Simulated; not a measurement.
# WTe2/WTe2 (bilayer of trigonal-prismatic sheets, stacked parallel): the gap up the ladder of methods, part 2 of 2

Aim: the gap of WTe2/WTe2 (bilayer of trigonal-prismatic sheets, stacked parallel) at several levels of theory on one structure, with the time that each takes.

Density functionals, hybrids and G0W0, plane waves, PAW. Known limits of the many-body steps: finite bands, screening cutoff and k mesh; no spin-orbit coupling in G0W0.

So far. Step 3 (PBE+SOC on the 6×6×1 mesh): Over mesh and listed points the gap is 0.697 eV, from k = (0.333, 0.333, 0.000) to k = (0.200, 0.200, 0.000). The least direct gap found is 0.777 eV, at k = (0.333, 0.333, 0.000). On the 6×6×1 mesh alone the same run gives 0.777 eV, so that mesh misses an edge of PBE+SOC: 0.777 − 0.697 = +0.080 eV.

### 5. G0W0@PBE, 6×6×1 mesh, 696 empty bands, screening to 75 eV, PAW set soft_1 files

G0W0 replaces the xc potential by a self-energy built once from the orbitals of the start. Levels are corrected in the window of bands that the input names, at points of the mesh.

This step: G0W0 on PBE, plane waves, PAW; PAW set soft_1.

input.yaml

```yaml
crystal:
  lattice:
    - [3.5092395537, 0.0, 0.0]
    - [-1.7546197768, 3.0390906015, 0.0]
    - [0.0, 0.0, 44.3]
  atoms:
    - { symbol: W, position: [0.3333333333, 0.6666666667, 0.4221862876] }
    - { symbol: Te, position: [0.6666666667, 0.3333333333, 0.4633510253] }
    - { symbol: Te, position: [0.6666666667, 0.3333333333, 0.3810605692] }
    - { symbol: W, position: [0.0, 0.0, 0.5777675803] }
    - { symbol: Te, position: [0.3333333333, 0.6666666667, 0.6189394308] }
    - { symbol: Te, position: [0.3333333333, 0.6666666667, 0.536686501] }
  periodic: [true, true, false]
kpoints:
  mp_grid: { grid: [6, 6, 1] }
hamiltonian:
  xc: pbe
  pseudopotentials: { kind: paw, paw: { folder: soft_1 } }
scf:
  occupations: { method: fixed }
  convergence: { dr2_threshold: 1.0e-10 }
gw:
  n_empty_bands: 696
  ecut_chi: 75.0
  qp_bands: [v2, c2]
  qp_kpoints: band_edges
  screening: { model: contour_deformation }
```

Launch:

```console
> dft run input.yaml --threads 8 --pin off --max-ram 17510MiB --backend cpu --events-out ev --progress --plain --runs-dir out
```

Numbers of over 12 decimals in the logs are rounded to 6 here.

What it wrote:

```text
[...]
Crystal: 6 atoms, lattice volume = 472.455 Å³
Basis set: ecut = 420 eV, 9179 PW (Γ)
Bands: 56, of which v1, the nominal top of the filled ones, is band 46 counted from 1 (45 counted from 0)
Symmetry: 6 space group operations
[...]
k-points: 7 of 36 (time reversal used)
[...]
1    48     -2.4849   -12.5361    -3.6926   -16.5343  0.7245    -2.1751    -2.1793  root
[...]
6    45     -4.7010   -17.4815     0.3147   -17.0785  0.7192    -4.7895    -4.7893  root
     6    46     -4.5972   -17.6218     0.2874   -17.2592  0.7192    -4.6725    -4.6723  root
     6    47     -3.4907   -14.8287    -3.6766   -18.8768  0.7128    -3.1145    -3.1192  root
     6    48     -3.4205   -14.8613    -3.6515   -18.8847  0.7128    -3.0440    -3.0486  root
[key lines of the parts left out:]
SCF converged after 16 iterations
Free energy (F): -48692.342287 eV
Fermi energy:    -4.597190 eV
```

The job ended after 8.8 min (8 threads of Intel Xeon at 2.80GHz (Skylake/Cascade Lake), shared host; peak memory 15 GiB).

Numbers from this step:

```
bands summed                                    : 742
plane waves in the screening matrix             : 753
G0W0 gap over the corrected points              : 1.468 eV
k of the valence top                            : 0.3333, 0.3333, 0
k of the conduction bottom                      : 0.1667, 0.1667, 0
starting gap on the mesh                        : 1.107 eV
Z at the valence top                            : 0.7192
Z at the conduction bottom                      : 0.7327
least direct G0W0 gap over the corrected points : 1.553 eV
```

Over all 7 irreducible mesh points the G0W0 gap is 1.468 eV, from k = (0.333, 0.333, 0.000) to k = (0.167, 0.167, 0.000). The PBE gap of this run on the mesh is 1.107 eV. Other states bound it: the two that bound the G0W0 gap lie 1.138 eV apart in PBE, so state for state the correction is 1.468 − 1.138 = +0.330 eV, while gap against gap it is 1.468 − 1.107 = +0.361 eV.

### 6. The ladder

Each gap is the least one over the points named; times are wall times on shared hosts, not benchmarks. A G0W0 time includes the run's own self-consistent start. Runs with listed points see these and the mesh alone, so an edge that moves elsewhere is missed. Rows marked * are further runs, not shown as steps, whose inputs differ from the G0W0 step on the same start in the columns given; solver thresholds can differ too.

```
    level   mesh       files, cutoff  bands summed, screening                         points  gap (eV)            valence top      conduction bottom  least direct gap (eV)     time
      PBE  6×6×1  soft_1 PAW, 420 eV                        -                  mesh and path     1.044  (0.333, 0.333, 0.000)  (0.200, 0.200, 0.000)                  1.106      9 s
  PBE+SOC  6×6×1  soft_1 PAW, 420 eV                        -         mesh and listed points     0.697  (0.333, 0.333, 0.000)  (0.200, 0.200, 0.000)                  0.777     31 s
    HSE06  6×6×1  soft_1 PAW, 420 eV                        -         mesh and listed points     1.441  (0.333, 0.333, 0.000)  (0.200, 0.200, 0.000)                  1.529    2 min
G0W0@PBE*  6×6×1  soft_1 PAW, 420 eV               327, 41 eV  all 7 irreducible mesh points     1.417                      Γ  (0.167, 0.167, 0.000)                  1.567     91 s
 G0W0@PBE  6×6×1  soft_1 PAW, 420 eV               742, 75 eV  all 7 irreducible mesh points     1.468  (0.333, 0.333, 0.000)  (0.167, 0.167, 0.000)                  1.553  8.8 min
```

### 7. What came out

```json
{
  "PBE, over mesh and path": "1.044 eV",
  "PBE+SOC, over mesh and listed points": "0.697 eV",
  "HSE06, over mesh and listed points": "1.441 eV",
  "G0W0@PBE (742 bands, 6×6×1), over all 7 irreducible mesh points": "1.468 eV",
  "known limits": "finite bands, screening cutoff and k mesh; no spin-orbit coupling in G0W0"
}
```

What this shows: The rows run from 0.697 eV (PBE+SOC) to 1.468 eV (G0W0@PBE (742 bands, 6×6×1)). They differ in bands and screening cutoff of G0W0 and the points over which the gap was sought as well as in level, so only pairs that share these are like for like. PBE+SOC against PBE: 0.697 − 1.044 = −0.347 eV, with the same mesh, set of files (read in its fully relativistic form for the spin-orbit run) and cutoff, and both edges at the same k points. The spin-orbit run sees mesh and listed points alone, so its gap is an upper bound: the coupling can move an edge off these points, the more so as this crystal has no centre of inversion, and the change over the zone, its sign included where it is small, is not known. HSE06 against PBE: 1.441 − 1.044 = +0.397 eV, with the same mesh, files and cutoff, and both edges at the same k points. G0W0@PBE (742 bands, 6×6×1) moves the gap of its own start on the mesh by 1.468 − 1.107 = +0.361 eV, with other states at the edges (they lie 1.138 eV apart at the start). Over mesh and path, PBE puts the conduction bottom at k = (0.200, 0.200, 0.000), where no G0W0 correction was computed. The G0W0 gap over the whole zone is therefore not known from this run; at its settings it can only be equal to or under the 1.468 eV found, and no correction is carried over from another point. For the start itself the gap is 1.044 eV over mesh and path and 1.107 eV on the mesh of the G0W0 run. What spin-orbit coupling does to the G0W0 levels was not computed, so no sum with the G0W0 gap is formed. For G0W0@PBE: from 327 bands and 41 eV to 742 bands and 75 eV the gap moves by 1.468 − 1.417 = +0.051 eV; bands and screening cutoff rise together, so their parts are not told apart. The states that bound the gap change along the series, so no limit is drawn and it is not known. The G0W0 runs are scalar-relativistic. No pair of G0W0 runs that differ in the mesh alone is shown (6×6×1 is a supercell whose nearest images lie 21 Å apart), so the error from the mesh is not known here. G0W0 is shown with one set of atomic data (soft_1 PAW), so the error from the files is not known here.

[Paths, hosts, dates, memory and timing lines, banners, echoed tables and standing remarks are left out of the program output.]

[Logs are printed without paths, hosts, clocks, repeated set-up lines and the standing remarks that a program may print on its own settings, such as how far it seeks lower states.]

[Runs of the session that timed out or met a known fault of the program may be left out.]

[Cells called generated may have been cut or substituted from an entry of the Crystallography Open Database or the Materials Project.]

[Hosts, paths, dates, database ids (printed as entryN), source tags and the programs' standing remarks are cut or masked in the printed files.]
